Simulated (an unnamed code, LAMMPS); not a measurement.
# Relaxing Li+ FSI- in diethyl carbonate and trimethyl phosphate, from a frame at 300 K (161 atoms), part 3 of 3

Aim: bring Li+ FSI- in diethyl carbonate and trimethyl phosphate, from a frame at 300 K (161 atoms) to a nearby minimum of the energy and see what moves.

unnamed code; Kohn-Sham DFT, PBE+D4, PAW (set soft_2), plane waves.

The cell: 34 C, 35 O, 77 H, 3 P, 2 N, 4 S, 4 F and 2 Li. The network of contacts between molecules at the start is that of the classical potential that made the cell. The density was typed from a rule of thumb and may lie off the real one at this temperature. The Brillouin zone is sampled at Γ only, in a cell whose shortest periodic width is 12 Å.

So far. Step 4 (Relaxation): The relaxation changed the energy by -55.9 meV/atom, and atoms moved by 1.1 Å r.m.s., 2.6 Å at most.

### Step 6. Single point at the relaxed geometry

One more single point at the end of the walk gives the fuller output and checks the residual forces.

The input, input.yaml:

```yaml
crystal:
  lattice:
    - [12.41458, 0.0, 0.0]
    - [0.0, 12.41458, 0.0]
    - [0.0, 0.0, 12.41458]
  atoms:
    - { symbol: C, position: [0.70147, 0.23836, 0.61968] }
    - { symbol: C, position: [0.71233, 0.35328, 0.58126] }
    - { symbol: O, position: [0.79971, 0.40247, 0.64254] }
    - { symbol: C, position: [0.82411, 0.50403, 0.61634] }
    - { symbol: O, position: [0.78109, 0.55594, 0.54365] }
    - { symbol: O, position: [0.90251, 0.53774, 0.68045] }
    - { symbol: C, position: [0.94847, 0.64296, 0.65539] }
    - { symbol: C, position: [0.05337, 0.65134, 0.716] }
    - { symbol: H, position: [0.77541, 0.19216, 0.60532] }
    - { symbol: H, position: [0.68275, 0.23548, 0.70605] }
    - { symbol: H, position: [0.63562, 0.1989, 0.57592] }
    - { symbol: H, position: [0.73244, 0.35786, 0.4952] }
    - { symbol: H, position: [0.63878, 0.40054, 0.59484] }
    - { symbol: H, position: [0.96006, 0.64794, 0.56794] }
    - { symbol: H, position: [0.89055, 0.7049, 0.67995] }
    - { symbol: H, position: [0.10895, 0.58745, 0.69087] }
    - { symbol: H, position: [0.09051, 0.72968, 0.69879] }
    - { symbol: H, position: [0.04058, 0.64553, 0.80325] }
    - { symbol: C, position: [0.14181, 0.18479, 0.1391] }
    - { symbol: C, position: [0.04085, 0.12096, 0.11589] }
    - { symbol: O, position: [0.95359, 0.16726, 0.17844] }
    - { symbol: C, position: [0.85571, 0.12586, 0.1569] }
    - { symbol: O, position: [0.83611, 0.05556, 0.09147] }
    - { symbol: O, position: [0.7844, 0.17833, 0.21928] }
    - { symbol: C, position: [0.67205, 0.14761, 0.20702] }
    - { symbol: C, position: [0.60465, 0.24836, 0.21926] }
    - { symbol: H, position: [0.13151, 0.26974, 0.11657] }
    - { symbol: H, position: [0.16382, 0.1806, 0.22458] }
    - { symbol: H, position: [0.20841, 0.1514, 0.09141] }
    - { symbol: H, position: [0.0187, 0.1242, 0.03027] }
    - { symbol: H, position: [0.04916, 0.03576, 0.1381] }
    - { symbol: H, position: [0.66158, 0.10955, 0.12795] }
    [... 123 atom lines left out ...]
    - { symbol: S, position: [0.35631, 0.01512, 0.61708] }
    - { symbol: O, position: [0.24862, 0.06113, 0.61107] }
    - { symbol: O, position: [0.37429, 0.92538, 0.68728] }
    - { symbol: F, position: [0.42684, 0.11265, 0.66687] }
    - { symbol: Li, position: [0.16755, 0.12242, 0.48963] }
    - { symbol: Li, position: [0.69157, 0.6866, 0.5694] }
kpoints:
  mp_grid: { grid: [1, 1, 1] }
hamiltonian:
  xc: pbe
  dispersion: d4
scf:
  occupations: { method: fermi_dirac, width: 0.05 }
output:
  forces: true
  stress: true
  populations: true
  dos:
    method: { smearing: { sigma: 0.15 } }
    de: 0.1
    projected: { site_lists: { C: [C], F: [F], H: [H], Li: [Li], "N": ["N"] } }
  eigenvalues: true
  write_density: true
  write_potential: true
  volumetric_format: npy
```

The run is started by

```
dft run input.yaml --threads 4 --pin off --max-ram 8192MiB --backend cpu --events-out ev --progress --plain --runs-dir out
```

Numbers of over 12 decimals in the logs are rounded to 6 here.

Log:

```text
[...]
Crystal: 161 atoms, lattice volume = 1913.357 Å³
Basis set: ecut = 420 eV, 37529 PW (Γ), exchange–correlation on 180×180×180 points (8 copies of the dense FFT grid, shifted against one another)
Bands: 414, of which v1, the nominal top of the filled ones, is band 253 counted from 1 (252 counted from 0)
Symmetry: 1 space group operations
[...]
k-points: 1
[...]
SCF iter   1: F=—  HF=-39912.381514 eV  |F-HF|=—  |Δ(HF+E_count)|=         —  Δρ=4.31e-3  dr2=6.99e-1  ethr=1.77e-3  ⟨swp⟩=6.0  Hψ=2060  notcnv=0  defer=125
[...]
SCF iter  11: F=-39912.126237 eV  HF=-39912.126237 eV  |F-HF|=2.23e-8  |Δ(HF+E_count)|=   6.46e-9  Δρ=1.27e-6  dr2=2.99e-8  ethr=1.98e-11  ⟨swp⟩=25.0  Hψ=4128  notcnv=0
SCF 1 converged in 11 iterations: F = -39912.126237 eV  dr2 = 2.99e-8
[...]
WARN: The input density's exchange-correlation potential varies sharply where the density is thin. Do not read a vacuum level from v_tot or v_xc, or from such a field of the output density. On a cell that repeats whose density bears no net charge and no dipole along the vacuum's axis use v_es (v_loc + v_h of the components); [...]
SCF converged after 11 iterations
Free energy (F): -39912.126237 eV
[...]
Internal energy: -39912.126237 eV  (E = F + TS)
E sigma→0 (E₀):  -39912.126237 eV
Fermi energy:    1.249514 eV
[...]
--- Forces (eV/Å), atoms counted from 1 ---
  atom   1  C     -0.00067815     0.00010940     0.00187574
  atom   2  C     -0.00092297     0.00208561    -0.00343172
  atom   3  O     -0.00014769    -0.00093026     0.00157232
  atom   4  C      0.00506568    -0.00575000    -0.00134584
  atom   5  O     -0.00257830     0.00553326    -0.00011247
  atom   6  O     -0.00208809    -0.00125266     0.00345495
  atom   7  C     -0.00809382     0.00271727    -0.00721793
  atom   8  C      0.01041430     0.00143611     0.00009961
  atom   9  H      0.00041651    -0.00006313    -0.00027629
  atom  10  H      0.00046747    -0.00001614    -0.00048322
  atom  11  H     -0.00071971    -0.00014832    -0.00090213
  atom  12  H      0.00008060    -0.00000228     0.00167111
  atom  13  H      0.00127016    -0.00097364    -0.00086623
  atom  14  H      0.00021333     0.00004909     0.00166436
[...]
atom 160  Li     0.00041444    -0.00071074    -0.00107411
  atom 161  Li    -0.00041438     0.00031570    -0.00133502
  max |Σ_I F_I| component: 2.18e-4 eV/Å
--- Stress (GPa, compression-positive) ---
       -0.146221      -0.043631      -0.043734
       -0.043632      -0.186702       0.019616
       -0.043734       0.019615      -0.184334
  P = ⅓ Tr σ = -0.1724 GPa (-1.724 kbar)
--- Band table (eV) ---
[...]
--- Löwdin populations: 161 sites ---
  site symbol       q [e]
     0      C      4.4551
     1      C      4.0440
     2      O      6.2685
[...]
160     Li      2.2358
  spilling = 0.015906 (of n_electrons = 506.000000)
```

The job ended after 31 s (4 threads of Intel Xeon Platinum 8488C (Sapphire Rapids), shared host; peak memory 2.8 GiB).

The program notes that the exchange-correlation potential is rough where the density is thin.

Numbers from this run:

```yaml
free_energy: -39912.1262 eV
free_energy_per_atom: -247.9014 eV/atom
scf_cycles: 11
pressure: -0.1724 GPa
r_m_s_force_component: 0.00406 eV/Å
longest_force: 0.02147 eV/Å
fermi_energy: 1.25 eV
spacing_of_highest_filled_and_lowest_empty_level: 5.345 eV
spilling_of_the_projection: 0.01591
```

Löwdin charges by element and coordination (they lack the spilled electrons, 0.050 e an atom on average):

```
element  coordination  atoms  mean charge (e)  spread   least     most
      C           all     34           -0.103   0.374  -0.467    0.723
      C             3      5            0.713  0.0081   0.699    0.723
      C             4     29           -0.243   0.170  -0.467  -0.0367
      F           all      4           -0.409   0.004  -0.414   -0.403
      H           all     77            0.201   0.012   0.178    0.235
     Li           all      2            0.762  0.0017   0.761    0.764
      N           all      2           -0.861  0.0028  -0.864   -0.858
      O           all     35           -0.519   0.190  -0.854   -0.244
      O             1      8           -0.616   0.130  -0.805   -0.448
      O             2     27           -0.490   0.196  -0.854   -0.244
      P           all      3             2.15  0.0111    2.14     2.16
      S           all      4             2.41  0.0035    2.40     2.41
```

Density of states as counts of states in windows of 1 eV (from the Fermi level), total and the larger projections:

```
from (eV)  to (eV)  total   C p   H s  F p  C s
      -18      -17    0.0   0.0   0.0  0.0  0.0
      -17      -16    1.0   0.1   0.2  0.0  0.5
      -16      -15   11.8   1.0   2.3  0.0  6.2
      -15      -14   17.1   0.7   3.0  0.3  6.1
      -14      -13   12.8   0.3   3.4  0.0  5.0
      -13      -12   10.1   1.6   2.0  0.3  3.2
      -12      -11   13.7   1.8   2.9  1.6  3.4
      -11      -10   16.4   3.3   2.5  1.4  1.8
      -10       -9   34.6   8.3   3.2  1.1  1.2
       -9       -8   28.9   7.2   2.1  1.7  0.3
       -8       -7   51.5  19.3   8.1  5.1  0.3
       -7       -6   45.9  15.7   5.1  6.6  0.2
       -6       -5   57.5  19.9  11.0  2.1  0.1
       -5       -4   57.3  14.3  10.3  1.0  0.1
       -4       -3   52.6   4.4   4.5  0.6  0.1
       -3       -2    8.9   0.6   0.4  0.0  0.0
       -2        2    0.0   0.0   0.0  0.0  0.0
        2        3    6.2   0.7   0.7  0.4  0.4
        3        4   31.2   7.3   4.1  0.6  1.8
        4        5   35.2   5.7   6.8  0.3  3.0
```

Between -26 and -18 eV lie 74 more states.

Not all projections were asked for or kept, so they needn't add up to the total.

The levels nearest the highest filled one (over half full), pooled over k-points and spins:

```
level less the highest filled one (eV)  occupation
                                -0.359           2
                                -0.320           2
                                -0.238           2
                                -0.211           2
                               -0.0139           2
                                     0           2
                                  5.34           0
                                  5.58           0
                                  5.66           0
                                  5.73           0
                                  5.79           0
                                  5.97           0
```

Valence density in the ac plane at fractional y = 0.110, with atoms of C and H and O and F and Li within 0.2 Å of it. It is the smooth field of the valence electrons, not physical close to the nuclei.

Ten steps, logarithmic in the rise over the least value, from '0' (0 e/Å³) to '9' (10 e/Å³), each cell a mean:
```
11000000012210000000000000000000000
00000000011110000122100000000000000
00000000000000001232100000000000000
00000000000000000111000000000000000
00000000000000000000000000000000000
00000000000000111000000000000000000
00000000000013564200000000000000000
00000001221136997410000000000000000
00000013553235897310000000000001110
00000024554223443100000000000011211
00000112332111110000000000000001110
01112774111111111100000000000000000
12213774223333333320000000000000001
12211112467655555421000000000000000
01100002589865454310000000000000000
00000001367644432110000000000000000
00000000112211222100013321000000000
00000000000000111000135643222111111
21111110000000000000135654344433333
44332221000000000000124553334555554
56553322100000000000125652235665444
56543233210000000000013431135654223
55421111100000000000000000123432113
44310000011100000000000000001111012
```
Columns run along a (12.4 Å), rows up along c (12.4 Å). Atoms in or near the plane, at fractional coordinates: C at (0.04, 0.12), C at (0.86, 0.16), H at (0.02, 0.03), H at (0.66, 0.13), O at (0.29, 0.39), F at (0.43, 0.67), Li at (0.17, 0.49).

Electrostatic potential energy in the ac plane at fractional y = 0.110, with atoms of C and H and O and F and Li within 0.2 Å of it. With pseudopotentials it is smooth inside the atoms' cores, unlike the true potential.

Values in eV, 13 rows by 16 columns, each cell a mean:
```
  3   4   5   6   6   6   6   5   3   4   5   5   6   6   6   5
  5   5   5   5   6   6   6   4  -1   3   5   5   5   5   5   5
  5   5   5   5   5   5   5   5   5   4   5   5   5   5   5   5
  5   5   5   5   5   4  -7  -5   5   5   5   5   5   5   6   5
  5   5   5   1  -2   0 -24 -19   5   5   5   5   5   6   6   6
  5   3   0  -2  -1   1   1   4   5   5   5   5   5   5   5   5
  4   1 -23 -12   2   0  -4   0   4   5   5   5   5   5   5   4
  5   3  -1  -1 -25 -26 -32 -13   3   5   5   5   6   6   5   5
  6   5   5   4 -10  -9 -12  -2   4   5   3   5   6   6   6   6
  5   5   4   5   5   5   5   5   5   3 -15  -3   3   3   4   5
 -7  -2   2   4   5   5   5   5   5   3 -18 -11  -2 -23 -16  -4
-31 -18   1   1   4   5   5   5   5   4 -14  -1   2 -19  -8  -2
-18   1   4   4   5   6   6   5   5   5   4   5   6   4   5   2
```
Columns run along a (12.4 Å; values clipped at the 3rd and 97th percentile), rows up along c (12.4 Å). Atoms in or near the plane, at fractional coordinates: C at (0.04, 0.12), C at (0.86, 0.16), H at (0.02, 0.03), H at (0.66, 0.13), O at (0.29, 0.39), F at (0.43, 0.67), Li at (0.17, 0.49).

Mean Löwdin charges: C -0.10, F -0.41, H +0.20, Li +0.76, N -0.86, O -0.52 e (they miss 1.6 % of the electrons, so they add up to more than the cell's charge).

The surroundings of N151, one of the 2 N atoms, nearest first, numbered as they follow in the input and with coordinates relative to it.

```
 atom      x      y      z  distance (Å)  bonds  Löwdin charge (e)
 N151   0.00   0.00   0.00          0.00      2              -0.86
 S152  -0.19   0.96  -1.25          1.58      4               2.40
 S156  -0.71   0.28   1.40          1.59      4               2.40
 O158  -0.48  -0.83   2.27          2.46      1              -0.68
 O153   0.43   0.37  -2.40          2.47      1              -0.68
 F155   0.74   2.23  -0.87          2.51      1              -0.41
 F159   0.17   1.49   2.01          2.51      1              -0.41
 O157  -2.04   0.85   1.32          2.58      2              -0.75
 O154  -1.51   1.56  -1.40          2.58      2              -0.76
 H101  -0.57  -2.60  -0.23          2.68      1               0.21
Li160  -3.05   1.62  -0.19          3.46      4               0.76
 F146   3.47   0.07  -0.22          3.48      1              -0.40
 H139   2.52  -1.07   2.23          3.53      1               0.21
```

The column of bonds counts only the pairs H-C within 1.34 Å, O-C within 1.73 Å, O-S within 1.88 Å, O-P within 2.02 Å, O-Li within 2.38 Å, C-C within 1.85 Å, F-S within 1.98 Å, S-N within 1.98 Å; other neighbours, such as metal atoms beside each other in a compound, aren't counted, and periodic images can show an atom twice.

### Step 7. With scf.algorithm = "density_mixing" and total_charge = -1

Changed here: scf.algorithm = "density_mixing" and total_charge = -1.

The input, input.yaml:

```yaml
crystal:
  lattice:
    - [12.41458, 0.0, 0.0]
    - [0.0, 12.41458, 0.0]
    - [0.0, 0.0, 12.41458]
  atoms:
    [... the 161 atom lines of step 3 ...]
kpoints:
  mp_grid: { grid: [1, 1, 1] }
hamiltonian:
  xc: pbe
  dispersion: d4
scf:
  occupations: { method: fermi_dirac, width: 0.05 }
  algorithm: density_mixing
output:
  forces: true
  stress: true
  populations: true
  dos:
    method: { smearing: { sigma: 0.08 } }
    de: 0.1
    projected: { site_lists: { C: [C], F: [F], H: [H], Li: [Li], "N": ["N"] } }
  eigenvalues: true
total_charge: -1
```

Log:

```text
[...]
Crystal: 161 atoms, lattice volume = 1913.357 Å³
Basis set: ecut = 420 eV, 37529 PW (Γ), exchange–correlation on 180×180×180 points (8 copies of the dense FFT grid, shifted against one another)
Bands: 415, of which v1, the nominal top of the filled ones, is band 254 counted from 1 (253 counted from 0)
Symmetry: 1 space group operations
[...]
k-points: 1
[...]
SCF iter   1: F=—  HF=-39900.079022 eV  |F-HF|=—  |Δ(HF+E_count)|=         —  Δρ=6.10e-3  dr2=1.73e0  ethr=1.77e-3  ⟨swp⟩=7.0  Hψ=2053  notcnv=0  defer=121
[...]
SCF iter  18: F=-39899.507428 eV  HF=-39899.507428 eV  |F-HF|=4.10e-9  |Δ(HF+E_count)|=   4.96e-8  Δρ=1.48e-6  dr2=7.90e-8  ethr=1.97e-11  ⟨swp⟩=20.0  Hψ=2753  notcnv=0
SCF 1 converged in 18 iterations: F = -39899.507428 eV  dr2 = 7.90e-8
[...]
SCF converged after 18 iterations
Free energy (F): -39899.507428 eV
[...]
Internal energy: -39899.418295 eV  (E = F + TS)
E sigma→0 (E₀):  -39899.462862 eV
Entropy (-TS):   -0.089133 eV (-0.554 meV/atom)
Fermi energy:    3.776695 eV
[...]
--- Forces (eV/Å), atoms counted from 1 ---
  atom   1  C      2.37741340    -1.04104810     0.61157358
  atom   2  C      0.09088327    -0.88327755    -0.48008062
  atom   3  O      0.90573419    -1.44817723     0.62611241
  atom   4  C     -0.99538564     2.17419531     0.29950879
  atom   5  O      1.15146098    -0.20838552    -0.12337711
  atom   6  O     -0.51152862    -1.26646520    -0.76019146
  atom   7  C      0.09293957     1.34164877     0.05151168
  atom   8  C      0.84029436    -0.24506103     1.32728245
  atom   9  H     -1.60884342     0.87177105     0.59641308
  atom  10  H     -0.02720501     0.11380562    -0.95822146
  atom  11  H     -0.76034237    -0.22006009    -0.34320295
  atom  12  H     -0.28844974    -0.14935881    -0.87748278
  atom  13  H     -0.47087276     0.59302555     0.70347073
  atom  14  H     -0.23449400    -0.41133096     0.59718871
[...]
atom 160  Li     0.05024684    -0.04479057     0.09626815
  atom 161  Li    -0.06233508    -0.41061682    -0.01516958
  max |Σ_I F_I| component: 8.88e-5 eV/Å
--- Stress (GPa, compression-positive) ---
        1.195835       0.257720       0.415346
        0.257719       0.934479       0.410960
        0.415346       0.410961       0.779538
  P = ⅓ Tr σ = 0.9700 GPa (9.700 kbar)
--- Band table (eV) ---
[...]
--- Löwdin populations: 161 sites ---
  site symbol       q [e]
     0      C      4.4384
     1      C      4.0542
     2      O      6.2389
[...]
160     Li      2.2574
  spilling = 0.016202 (of n_electrons = 507.000000)
```

The job ended after 36 s (4 threads; peak memory 2.8 GiB; 2.2 min of CPU time).

Geometry and reference: those of the single point at the start.

Forces differ from those of the single point at the start by 79 meV/Å r.m.s., 7.7 % of their size. It took 1.0 times the reference's time (shared host, so rough).

### Step 8. Outcome

```json
{
 "energy change in the relaxation": "-55.91 meV/atom",
 "r.m.s. displacement": "1.082 Å",
 "largest displacement": "2.582 Å",
 "free energy per atom": "-247.9014 eV/atom",
 "pressure": "-0.1724 GPa",
 "r.m.s. force component": "0.00406 eV/Å",
 "gap (highest filled to lowest empty level)": "5.345 eV",
 "wall time of the 4 DFT runs": "20 min"
}
```

Relaxation lowers the energy by 55.9 meV/atom and moves atoms by 1.1 Å r.m.s.; the r.m.s. force component goes from 1.0 to 0.0041 eV/Å, the pressure goes from 0.82 to -0.17 GPa, and the gap from 5.05 to 5.34 eV. By the final cutoffs no bond was broken or made. From the first step to the last the energy fell by 9.002 eV, and the largest move was 2.58 Å (H36, with 1 other atom within 2 % of it). The F-S bonds go from 1.570 Å (spread 0.010) to 1.618 Å (spread 0.004). Counting bonds as in the table, 85 % of C atoms have 4, all F atoms have 1, all H atoms have 1 and all Li atoms have 4 bonded neighbours. Between filled and empty levels lie 5.34 eV (at Γ alone); a semilocal functional tends to put such gaps too low. In a disordered cell it changes from sample to sample and from frame to frame.

What to keep in mind: The network of contacts between molecules at the start is that of the classical potential that made the cell; in DFT atoms moved by 1.1 Å r.m.s. Charged cells carry a uniform neutralising background, with no correction for images.

[Logs are printed without paths, hosts, clocks, repeated set-up lines and the standing remarks that a program may print on its own settings, such as how far it seeks lower states.]

[Hosts, paths, dates, database ids (printed as entryN), source tags and the programs' standing remarks are cut or masked in the printed files.]
